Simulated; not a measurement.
## CsSnBr3 (model cell, started as cubic perovskite with Sn in the octahedra), mode at q = (-0.5, -0.5, -0.5) of 24.1i cm⁻¹, pattern of space group no. 167: energy from the parent against largest atomic shift, fitted and tested on a withheld row

System: CsSnBr3 (model cell, started as cubic perovskite with Sn in the octahedra), mode at q = (-0.5, -0.5, -0.5) of 24.1i cm⁻¹, pattern of space group no. 167, 2 Cs, 2 Sn and 6 Br in the cell. Cell as run: a = 8.153, b = 8.153, c = 8.153 Å, angles 90.0, 60.0, 60.0°, 10 atoms. From the study “CsSnBr3 (model cell, started as cubic perovskite with Sn in the octahedra): a soft mode frozen in”.

Method: DFT PBEsol, scalar-relativistic, plane waves, PAW; PAW set soft_1. Settings shared by all rows: cutoff 420 eV, 6×6×6 k-mesh. Of the 4 patterns followed to their end from this parent, this one ends 1.04 meV/atom above the lowest, P4/mbm. Another end point lies within 1 meV/atom; how such a difference moves with mesh and cutoff was not tested. Each path keeps the symmetry of its pattern, so a lower phase may lie along a pattern not tried. Spin-orbit coupling is left out, which can matter for the heavy elements here. A phonon run warned that its eigensolver left some bands unconverged in a pass.

Results; the value marked ? is withheld:

```
largest atomic shift (Å)  energy from the parent (meV/atom)
                       0                              0.000
                    0.04                             -0.072
                    0.08                             -0.284
                    0.14                             -0.825
                    0.22                             -1.795
                    0.32                             -2.831
                    0.45                                  ?
                     0.6                              6.763
```

**Question.** What energy from the parent should the row at largest atomic shift = 0.45 Å hold? Fit a suitable law to the other rows.

**Law.** Measured from the parent, where it is zero, the energy is expanded in even powers of the amplitude, as for a mode whose two signs are alike. In symbols, E = c2 u² + c4 u⁴ + c6 u⁶, with energy from the parent in meV/atom.

**Fit.** Least squares on 6 rows gives c2 = -45.4667, c4 = 172.257 and c6 = 17.285.

```
largest atomic shift (Å)  computed      fit  computed − fit
                    0.04    -0.072  -0.0723          0.0003
                    0.08    -0.284  -0.2839         -0.0001
                    0.14    -0.825  -0.8248         -0.0002
                    0.22    -1.795  -1.7951          0.0001
                    0.32    -2.831  -2.8310          0.0000
                     0.6     6.763   6.7629          0.0001
```

The quadratic term is negative, so the parent is unstable along this mode; the fit's minimum lies at u = 0.36 Å, 2.96 meV/atom down.

**Prediction.** At largest atomic shift = 0.45 Å the law predicts -1.9999 meV/atom. The computed value is -2.003 meV/atom, 0.0031 below the prediction (0.2 % of it). The row lies between fitted rows, so this is an interpolation. The miss is 21 times the rms residual of the fit, 0.0002.

Wall times in the study that this comes from, which may hold more runs than are used here (PBEsol, CsSnBr3, cutoff 420 eV), all on 4 threads of Arm Neoverse V1, shared host:

| run | atoms | k-mesh | q-mesh | runs | wall time |
| --- | --- | --- | --- | --- | --- |
| SCF | 5 | 4×4×4 | – | 1 | 1.3 s |
| cell relaxation | 5 | 6×6×6 | – | 2 | 4.8 to 8.8 s each |
| DFPT phonons | 5 | 6×6×6 | – | 1 | 44 s |
| DFPT phonons | 5 | 6×6×6 | 2×2×2 | 1 | 4 min |
| SCF | 10 | 6×6×6 | – | 24 | 7.7 to 21 s each |
| cell relaxation | 10 | 6×6×6 | – | 4 | 28 s to 1.8 min each |
| DFPT phonons | 10 | 6×6×6 | – | 2 | 17 to 20 min each |

[Logs are printed without paths, hosts, clocks, repeated set-up lines and the standing remarks that a program may print on its own settings, such as how far it seeks lower states.]

[Hosts, paths, dates, database ids (printed as entryN), source tags and the programs' standing remarks are cut or masked in the printed files.]
